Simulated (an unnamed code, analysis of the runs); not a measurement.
# Scatterers in a linear C chain, part 3 of 3

Aim: how strongly do single defects scatter electrons in this chain?

unnamed code; DFT PBE, plane waves, PAW; relaxation of a chain's period (the session's first sound run).

So far, conductance of the junction (G₀): step 5 (transmission between the leads, defect one C replaced by Cu) 0.374.

**6. Conductance and thermopower from T(E)**

This step: Landauer integrals over the computed T(E), interpolated linearly between its energies (analysis of the runs above).

Conductance and thermopower are moments of T(E) over the thermal window; sliding the window along E stands for a gate that leaves T(E) rigid.

Numbers from this step:

- conductance at 300 K, interpolated from T(E): 0.3737 G₀
- thermopower at 300 K: 4.567 μV/K
- Lorenz number over L0: 1.001

T(E) held rigid; rough near sharp steps of T(E). The conductance at 300 K by shift of the leads' level:

| shift of the leads' level (eV) | conductance at 300 K (G₀) |
| --- | --- |
| -1.6 | 1.04 |
| -1.4 | 0.916 |
| -1.2 | 0.814 |
| -1.0 | 0.723 |
| -0.8 | 0.639 |
| -0.6 | 0.560 |
| -0.4 | 0.489 |
| -0.2 | 0.426 |
| 0.0 | 0.374 |
| 0.2 | 0.333 |
| 0.4 | 0.302 |
| 0.6 | 0.281 |
| 0.8 | 0.269 |
| 1.0 | 0.265 |
| 1.2 | 0.268 |
| 1.4 | 0.278 |
| 1.6 | 0.295 |

T(E) held rigid; rough near sharp steps of T(E). Table of thermopower at 300 K by shift of the leads' level:

| shift of the leads' level (eV) | thermopower at 300 K (μV/K) |
| --- | --- |
| -1.6 | 4.79 |
| -1.4 | 4.41 |
| -1.2 | 4.28 |
| -1.0 | 4.40 |
| -0.8 | 4.67 |
| -0.6 | 4.94 |
| -0.4 | 5.07 |
| -0.2 | 4.95 |
| 0.0 | 4.57 |
| 0.2 | 3.93 |
| 0.4 | 3.10 |
| 0.6 | 2.14 |
| 0.8 | 1.11 |
| 1.0 | 0.0796 |
| 1.2 | -0.908 |
| 1.4 | -1.81 |
| 1.6 | -2.60 |

The two levels move by half the bias each and T(E) is held rigid. Table of current from the zero-bias T(E) by bias:

| bias (V) | current from the zero-bias T(E) (μA) |
| --- | --- |
| 0.000 | 0 |
| 0.100 | 2.90 |
| 0.200 | 5.80 |
| 0.300 | 8.71 |
| 0.400 | 11.6 |
| 0.500 | 14.6 |
| 0.600 | 17.6 |
| 0.700 | 20.6 |
| 0.800 | 23.6 |
| 0.900 | 26.7 |
| 1.000 | 29.8 |
| 1.100 | 33.0 |
| 1.200 | 36.2 |
| 1.300 | 39.5 |
| 1.400 | 42.9 |
| 1.500 | 46.3 |
| 1.600 | 49.8 |
| 1.700 | 53.3 |
| 1.800 | 57.0 |
| 1.900 | 60.7 |
| 2.000 | 64.5 |

By hand, Mott's formula: S = −(π²k²T/3e) d ln T/dE, and π²k²T/3e = 7.33 μV/K × eV at 300 K. The computed T is 0.392 at -0.075 eV and 0.359 at +0.065 eV, so d ln T/dE ≈ -0.625 per eV and S ≈ 4.58 μV/K, against 4.57 from the integrals.

The thermopower is 4.57 μV/K. The Lorenz ratio is 1.00, where the Wiedemann-Franz law gives 1. Moving the level by up to 0.1 eV either way gives 4.3 to 4.8 μV/K.

**7. Transmission between the leads, defect one atom moved sideways, not relaxed**

This step: DFT PBE, plane waves, PAW; transmission of a junction in a chain (unnamed code).

System of this step: linear C chain, one atom moved sideways, not relaxed. The cell holds 16 atoms: 16 C. Cell: a = 7.500 Å, b = 7.500 Å, c = 20.520 Å, α = 90.0°, β = 90.0°, γ = 90.0°. Regions: held atoms, 8 atoms (8 C); free atoms, 8 atoms (8 C). Vacuum lies along a and b. The structure's axis is c.

The transmission is computed for this geometry in the same way.

Input file input.yaml:

```yaml
crystal:
  lattice:
    - [7.5, 0.0, 0.0]
    - [0.0, 7.5, 0.0]
    - [0.0, 0.0, 20.5202488107]
  atoms:
    - { symbol: C, position: [0.5, 0.5, 0.0] }
    - { symbol: C, position: [0.5, 0.5, 0.0625] }
    - { symbol: C, position: [0.5, 0.5, 0.125] }
    - { symbol: C, position: [0.5, 0.5, 0.1875] }
    - { symbol: C, position: [0.5, 0.5, 0.25] }
    - { symbol: C, position: [0.5, 0.5, 0.3125] }
    - { symbol: C, position: [0.5, 0.5, 0.375] }
    - { symbol: C, position: [0.5, 0.5, 0.4375] }
    - { symbol: C, position: [0.66, 0.5, 0.5] }
    - { symbol: C, position: [0.5, 0.5, 0.5625] }
    - { symbol: C, position: [0.5, 0.5, 0.625] }
    - { symbol: C, position: [0.5, 0.5, 0.6875] }
    - { symbol: C, position: [0.5, 0.5, 0.75] }
    - { symbol: C, position: [0.5, 0.5, 0.8125] }
    - { symbol: C, position: [0.5, 0.5, 0.875] }
    - { symbol: C, position: [0.5, 0.5, 0.9375] }
kpoints:
  mp_grid: { grid: [1, 1, 6] }
scf:
  occupations: { method: fermi_dirac, width: 0.05 }
hamiltonian:
  xc: pbe
output:
  transmission:
    e_range: [-2, 2]
    de: 0.035
    kmesh: [1, 1]
    reduced_basis: true
    leads: [[15, 0]]
  dos: { projected: true, e_range: [-4, 3] }
  write_potential: true
  write_density: true
  volumetric_format: npy
```

The run is started by

```bash
$ dft run input.yaml --threads 4 --pin off --max-ram 8192MiB --backend cpu --events-out ev --progress --plain --runs-dir out
```

Numbers of over 12 decimals in the logs are rounded to 6 here.

Log:

```text
[...]
Crystal: 16 atoms, lattice volume = 1154.264 Å³
Basis set: ecut = 420 eV, 22613 PW (Γ)
Bands: 48, of which v1, the nominal top of the filled ones, is band 32 counted from 1 (31 counted from 0)
Symmetry: 4 space group operations
[...]
k-points: 4 of 6
[...]
SCF iter   1: F=—  HF=-3993.561360 eV  |F-HF|=—  |Δ(HF+E_count)|=         —  Δρ=4.42e-3  dr2=4.55e-1  ethr=1.77e-3  ⟨swp⟩=13.8  Hψ=1323  notcnv=0  defer=13
[...]
SCF iter  10: F=-3993.533677 eV  HF=-3993.533677 eV  |F-HF|=1.52e-8  |Δ(HF+E_count)|=   6.31e-8  Δρ=1.22e-6  dr2=3.41e-8  ethr=1.56e-10  ⟨swp⟩=21.5  Hψ=1115  notcnv=0
SCF 1 converged in 10 iterations: F = -3993.533677 eV  dr2 = 3.41e-8
[...]
transmission: 26 of 156 steps passed
transmission: 52 of 156 steps passed
[...]
transmission: 156 of 156 steps passed
[...]
SCF converged after 10 iterations
Free energy (F): -3993.533677 eV
[...]
Internal energy: -3993.477619 eV  (E = F + TS)
E sigma→0 (E₀):  -3993.505648 eV
Entropy (-TS):   -0.056058 eV (-3.504 meV/atom)
Fermi energy:    -3.963156 eV
[...]
--- Band table (eV) ---
  k-point 0: bands = [... 28 lower, -5.9266, -5.5005, -4.8116, -3.9594, -3.7527, -3.6474, -2.6582, -1.6986, ... 12 higher]
  k-point 1: bands = [... 28 lower, -5.8886, -5.3795, -4.8541, -4.0633, -3.9166, -3.3268, -2.6826, -1.8380, ... 12 higher]
  k-point 2: bands = [... 28 lower, -5.8150, -5.1385, -4.9365, -4.3941, -3.8345, -2.9660, -2.7340, -2.1292, ... 12 higher]
  k-point 3: bands = [... 28 lower, -5.7780, -4.9778, -4.9618, -4.5962, -3.7941, -2.7614, -2.7280, -2.3513, ... 12 higher]
--- Transmission ---
  basis      : 497 plane waves across, 26 finite elements along
  points     : 1, standing for a mesh of 1 x 1
[...]
filled         : 62.4 meV over the level at which it is neutral
    channels       : 2.000000e0 a spin
[...]
junction   : crystal 0 to crystal 0, 0.11 to 19.35 Å
    transmission   : 9.889848e-1 a spin
[...]
conductance    : 1.3632e14 S/m² at 300 K (1.3633e14 on every other energy)
[...]
resistance     : 3.7059e-3 Ω µm² beyond half of each lead's own
```

The job ended after 20 s (4 threads of Arm Neoverse V1, shared host; peak memory 1.2 GiB).

Numbers from this step:

| Property | Result |
| --- | --- |
| energy at zero smearing | -3993.5056 eV |
| transmission at the energy nearest the Fermi level, one spin | 0.9890 |
| step of the lead's Hamiltonian | 13.3 meV |
| conductance of the junction | 0.9897 G₀ |

Transmission, one spin against energy, zero at the Fermi level:

| energy (eV) | transmission, one spin |
| --- | --- |
| -2.000 | 0.386 |
| -1.895 | 0.412 |
| -1.790 | 0.442 |
| -1.685 | 0.476 |
| -1.615 | 0.499 |
| -1.510 | 0.537 |
| -1.405 | 0.576 |
| -1.300 | 0.616 |
| -1.195 | 0.656 |
| -1.090 | 0.695 |
| -0.985 | 0.733 |
| -0.915 | 0.758 |
| -0.810 | 0.792 |
| -0.705 | 0.825 |
| -0.600 | 0.855 |
| -0.495 | 0.884 |
| -0.390 | 0.910 |
| -0.285 | 0.934 |
| -0.215 | 0.949 |
| -0.110 | 0.970 |
| -0.005 | 0.989 |
| 0.100 | 1.01 |
| 0.205 | 1.02 |
| 0.310 | 1.03 |
| 0.415 | 1.04 |
| 0.485 | 1.04 |
| 0.590 | 1.04 |
| 0.695 | 1.03 |
| 0.800 | 1.01 |
| 0.905 | 0.987 |
| 1.010 | 0.955 |
| 1.115 | 0.916 |
| 1.185 | 0.886 |
| 1.290 | 0.839 |
| 1.395 | 0.787 |
| 1.500 | 0.735 |
| 1.605 | 0.682 |
| 1.710 | 0.629 |
| 1.815 | 0.579 |
| 1.885 | 0.546 |

The open channels of the lead, one spin stays at 2 for energy from -2 to 1.99 eV.

Projected DOS an atom over height of the atomic layer and energy from the Fermi level. Layers: C C C C C C C C C C C C C C C C (hydrogen named only where alone); broadened by a Gaussian of 0.15 eV, since few k-points sample the long cell.

Ten even steps from '0' (0.02 states/eV) to '9' (1.08 states/eV), each cell a mean:
```
3031120454021130
3131221484122131
1010010151010010
0000000040000000
0101010252010101
0505050757050505
0303030444030303
0101010141010101
1111010141010111
4040322545223040
4041321535123140
2021120333021120
1111101232101111
0411404454404114
0411403424304114
0311302333203113
3113023383320311
4114013353310411
5225225787522522
2212213686312212
0231133545331132
0594179747971495
```
Columns: height of the atomic layer (Å) from 0 to 19.2; rows upwards: energy from the Fermi level (eV) from -3.98 to 1.47.

The conductance is 0.990 G₀, with 2 channels a spin open in the lead. The lead's Hamiltonian steps by 13.3 meV, which the program lets pass, though it counts in the error estimate.

**8. Conductance and thermopower from T(E)**

This step: Landauer integrals over the computed T(E), interpolated linearly between its energies (analysis of the runs above).

This step gave:

```
conductance at 300 K, interpolated from T(E) : 0.9896 G₀
thermopower at 300 K                         : -1.271 μV/K
Lorenz number over L0                        : 0.9986
```

T(E) held rigid; rough near sharp steps of T(E). The conductance at 300 K by shift of the leads' level:

| shift of the leads' level (eV) | conductance at 300 K (G₀) |
| --- | --- |
| -1.65 | 0.488 |
| -1.55 | 0.523 |
| -1.40 | 0.578 |
| -1.30 | 0.616 |
| -1.20 | 0.654 |
| -1.10 | 0.691 |
| -0.95 | 0.745 |
| -0.85 | 0.779 |
| -0.75 | 0.811 |
| -0.65 | 0.841 |
| -0.50 | 0.882 |
| -0.40 | 0.907 |
| -0.30 | 0.930 |
| -0.15 | 0.962 |
| -0.05 | 0.981 |
| 0.05 | 0.998 |
| 0.15 | 1.01 |
| 0.30 | 1.03 |
| 0.40 | 1.04 |
| 0.50 | 1.04 |
| 0.65 | 1.03 |
| 0.75 | 1.02 |
| 0.85 | 1.00 |
| 0.95 | 0.973 |
| 1.10 | 0.921 |
| 1.20 | 0.879 |
| 1.30 | 0.833 |
| 1.40 | 0.785 |
| 1.55 | 0.709 |
| 1.65 | 0.659 |

T(E) held rigid; rough near sharp steps of T(E). Thermopower at 300 K against shift of the leads' level:

| shift of the leads' level (eV) | thermopower at 300 K (μV/K) |
| --- | --- |
| -1.65 | -5.08 |
| -1.55 | -5.02 |
| -1.40 | -4.77 |
| -1.30 | -4.53 |
| -1.20 | -4.23 |
| -1.10 | -3.92 |
| -0.95 | -3.42 |
| -0.85 | -3.10 |
| -0.75 | -2.79 |
| -0.65 | -2.51 |
| -0.50 | -2.15 |
| -0.40 | -1.94 |
| -0.30 | -1.76 |
| -0.15 | -1.51 |
| -0.05 | -1.35 |
| 0.05 | -1.19 |
| 0.15 | -0.994 |
| 0.30 | -0.638 |
| 0.40 | -0.337 |
| 0.50 | 0.0209 |
| 0.65 | 0.668 |
| 0.75 | 1.17 |
| 0.85 | 1.70 |
| 0.95 | 2.27 |
| 1.10 | 3.12 |
| 1.20 | 3.66 |
| 1.30 | 4.17 |
| 1.40 | 4.63 |
| 1.55 | 5.22 |
| 1.65 | 5.54 |

The two levels move by half the bias each and T(E) is held rigid. The current from the zero-bias T(E) by bias:

| bias (V) | current from the zero-bias T(E) (μA) |
| --- | --- |
| 0.000 | 0 |
| 0.100 | 7.67 |
| 0.200 | 15.3 |
| 0.300 | 23.0 |
| 0.400 | 30.6 |
| 0.500 | 38.3 |
| 0.600 | 45.9 |
| 0.700 | 53.4 |
| 0.800 | 61.0 |
| 0.900 | 68.5 |
| 1.000 | 76.0 |
| 1.100 | 83.4 |
| 1.200 | 90.8 |
| 1.300 | 98.0 |
| 1.400 | 105 |
| 1.500 | 112 |
| 1.600 | 119 |
| 1.700 | 126 |
| 1.800 | 133 |
| 1.900 | 140 |
| 2.000 | 147 |

The thermopower is -1.27 μV/K. The Lorenz ratio is 1.00, where the Wiedemann-Franz law gives 1. Moving the level by up to 0.1 eV either way gives -1.4 to -1.1 μV/K.

**9. The same system on other settings: output.transmission.reduced_basis = false**

This step: DFT PBE, plane waves, PAW; transmission of a junction in a chain; changed: output.transmission.reduced_basis = false (unnamed code).

System of this step: linear C chain, one C replaced by Cu. The cell holds 16 atoms: 15 C and 1 Cu. Its edges and angles: a = 7.500 Å, b = 7.500 Å, c = 21.528 Å, α = 90.0°, β = 90.0°, γ = 90.0°. Regions: held atoms, 7 atoms (7 C); free atoms, 9 atoms (8 C and 1 Cu). Vacuum lies along a and b. The structure's axis is c.

The atoms of the transmission run (one C replaced by Cu) are kept and the input is varied, to see whether the result depends on it. The ELF is not written this time.

Input file input.yaml:

```yaml
crystal:
  lattice:
    - [7.5, 0.0, 0.0]
    - [0.0, 7.5, 0.0]
    - [0.0, 0.0, 21.5282488107]
  atoms:
    - { symbol: C, position: [0.5, 0.5, 0.0] }
    - { symbol: C, position: [0.5, 0.5, 0.059573612] }
    - { symbol: C, position: [0.5, 0.5, 0.119147225] }
    - { symbol: C, position: [0.5, 0.5, 0.178720837] }
    - { symbol: C, position: [0.5, 0.5, 0.238728872] }
    - { symbol: C, position: [0.5, 0.5, 0.2973334092] }
    - { symbol: C, position: [0.5, 0.5, 0.3581019276] }
    - { symbol: C, position: [0.5, 0.5, 0.4165292513] }
    - { symbol: Cu, position: [0.5, 0.5, 0.5] }
    - { symbol: C, position: [0.5, 0.5, 0.5834707487] }
    - { symbol: C, position: [0.5, 0.5, 0.6418980724] }
    - { symbol: C, position: [0.5, 0.5, 0.7026665908] }
    - { symbol: C, position: [0.5, 0.5, 0.761271128] }
    - { symbol: C, position: [0.5, 0.5, 0.821279163] }
    - { symbol: C, position: [0.5, 0.5, 0.880852775] }
    - { symbol: C, position: [0.5, 0.5, 0.940426388] }
kpoints:
  mp_grid: { grid: [1, 1, 6] }
scf:
  occupations: { method: fermi_dirac, width: 0.05 }
hamiltonian:
  xc: pbe
output:
  transmission:
    e_range: [-2, 2]
    de: 0.035
    kmesh: [1, 1]
    reduced_basis: false
    leads: [[15, 0]]
  dos: { projected: true, e_range: [-4, 3] }
  write_potential: true
  write_density: true
  volumetric_format: npy
```

Log:

```text
[...]
Crystal: 16 atoms, lattice volume = 1210.964 Å³
Basis set: ecut = 420 eV, 23647 PW (Γ)
Bands: 56, of which v1, the nominal top of the filled ones, is band 40 counted from 1 (39 counted from 0)
Symmetry: 16 space group operations
[...]
k-points: 4 of 6
[...]
SCF iter   1: F=—  HF=-10372.131744 eV  |F-HF|=—  |Δ(HF+E_count)|=         —  Δρ=4.32e-3  dr2=5.16e-1  ethr=1.77e-3  ⟨swp⟩=7.0  Hψ=1144  notcnv=0  defer=18
[...]
SCF iter  13: F=-10372.097972 eV  HF=-10372.097972 eV  |F-HF|=1.16e-8  |Δ(HF+E_count)|=   7.35e-9  Δρ=1.19e-6  dr2=2.65e-8  ethr=1.27e-10  ⟨swp⟩=23.0  Hψ=1525  notcnv=0
SCF 1 converged in 13 iterations: F = -10372.097972 eV  dr2 = 2.65e-8
[...]
transmission: 6 of 32 steps passed
transmission: 10 of 32 steps passed
[...]
transmission: 32 of 32 steps passed
[...]
SCF converged after 13 iterations
Free energy (F): -10372.097972 eV
[...]
Internal energy: -10372.031276 eV  (E = F + TS)
E sigma→0 (E₀):  -10372.064624 eV
Entropy (-TS):   -0.066696 eV (-4.168 meV/atom)
Fermi energy:    -3.789853 eV
[...]
--- Band table (eV) ---
  k-point 0: bands = [... 36 lower, -5.1951, -5.0233, -5.0233, -3.4990, -3.4990, -2.4235, -2.4235, -0.5109, ... 12 higher]
  k-point 1: bands = [... 36 lower, -5.1951, -4.9025, -4.9025, -3.5852, -3.5852, -2.3323, -2.3323, -0.6643, ... 12 higher]
  k-point 2: bands = [... 36 lower, -5.1951, -4.7044, -4.7044, -3.7572, -3.7572, -2.1498, -2.1498, -0.9144, ... 12 higher]
  k-point 3: bands = [... 36 lower, -5.1951, -4.6030, -4.6030, -3.8529, -3.8529, -2.0495, -2.0495, -1.0368, ... 12 higher]
--- Transmission ---
  basis      : 497 plane waves across, 32 finite elements along
  points     : 1, standing for a mesh of 1 x 1
[...]
filled         : 138.5 meV over the level at which it is neutral
    channels       : 2.000000e0 a spin
[...]
junction   : crystal 0 to crystal 0, 0.11 to 20.36 Å
    transmission   : 3.745364e-1 a spin
    conductance    : 5.1472e13 S/m² at 300 K (5.1455e13 on every other energy)
[...]
resistance     : 1.5798e-2 Ω µm² beyond half of each lead's own
```

It took 4.5 min on 4 threads; peak memory 3 GiB.

This step gave:

```
energy at zero smearing                                      : -10372.0646 eV
transmission at the energy nearest the Fermi level, one spin : 0.3745
step of the lead's Hamiltonian                               : 26.3 meV
conductance of the junction                                  : 0.3737 G₀
```

Table of transmission, one spin by energy, zero at the Fermi level:

| energy (eV) | transmission, one spin |
| --- | --- |
| -2.00 | 1.38 |
| -1.90 | 1.28 |
| -1.79 | 1.18 |
| -1.69 | 1.10 |
| -1.58 | 1.02 |
| -1.48 | 0.958 |
| -1.37 | 0.899 |
| -1.23 | 0.828 |
| -1.12 | 0.779 |
| -1.02 | 0.732 |
| -0.92 | 0.687 |
| -0.81 | 0.643 |
| -0.70 | 0.601 |
| -0.60 | 0.560 |
| -0.49 | 0.521 |
| -0.39 | 0.485 |
| -0.28 | 0.451 |
| -0.18 | 0.420 |
| -0.07 | 0.392 |
| -0.01 | 0.375 |
| 0.07 | 0.359 |
| 0.17 | 0.338 |
| 0.28 | 0.320 |
| 0.38 | 0.304 |
| 0.48 | 0.292 |
| 0.59 | 0.282 |
| 0.69 | 0.274 |
| 0.80 | 0.269 |
| 0.91 | 0.266 |
| 1.01 | 0.264 |
| 1.11 | 0.265 |
| 1.22 | 0.268 |
| 1.36 | 0.275 |
| 1.47 | 0.283 |
| 1.57 | 0.292 |
| 1.68 | 0.303 |
| 1.78 | 0.317 |
| 1.89 | 0.332 |
| 1.99 | 0.350 |

The open channels of the lead, one spin stays at 2 for energy from -2 to 1.99 eV.

It took 4.5 min against 22 s for the run it varies, and the conductance is 0.374 G₀ against 0.374 G₀.

The transmission at the energy nearest the Fermi level, one spin, channels at the energy nearest the Fermi level, one spin, step of the lead's Hamiltonian and conductance of the junction stay within 0.2 % plus 0.001 of the run it varies.

**10. Results**

```yaml
conductance_of_the_perfect_wire: 2.00 G₀
conductance_one_c_replaced_by_cu: 0.374 G₀
thermopower_one_c_replaced_by_cu: 4.57 μV/K
conductance_one_atom_moved_sideways_not_relaxed: 0.990 G₀
thermopower_one_atom_moved_sideways_not_relaxed: -1.27 μV/K
```

**Reading.** The lowest conductance comes with one C replaced by Cu (0.374 G₀) and the highest with one atom moved sideways, not relaxed (0.990 G₀). With one C replaced by Cu, 19 % of the conductance of that run's own lead (2.00 G₀) is left, so it blocks most of the current. With one atom moved sideways, not relaxed, 49 % of the conductance of that run's own lead (2.00 G₀) is left. Transport is coherent and elastic here: the atoms are frozen, so scattering by vibrations plays no part. The free region is short: held atoms still bear up to 0.9 eV/Å after a relaxation. In 2 runs the program finds the step of the lead's Hamiltonian too large, so longer leads may change the transmission. A cell with an odd number of electrons ran without spin; a level of the scatterer near the Fermi level could split if spin were allowed. The lead's cell of one atom keeps the chain straight and evenly spaced; a zigzag or dimerised form may lie lower.

[Logs are printed without paths, hosts, clocks, repeated set-up lines and the standing remarks that a program may print on its own settings, such as how far it seeks lower states.]

[Hosts, paths, dates, database ids (printed as entryN), source tags and the programs' standing remarks are cut or masked in the printed files.]
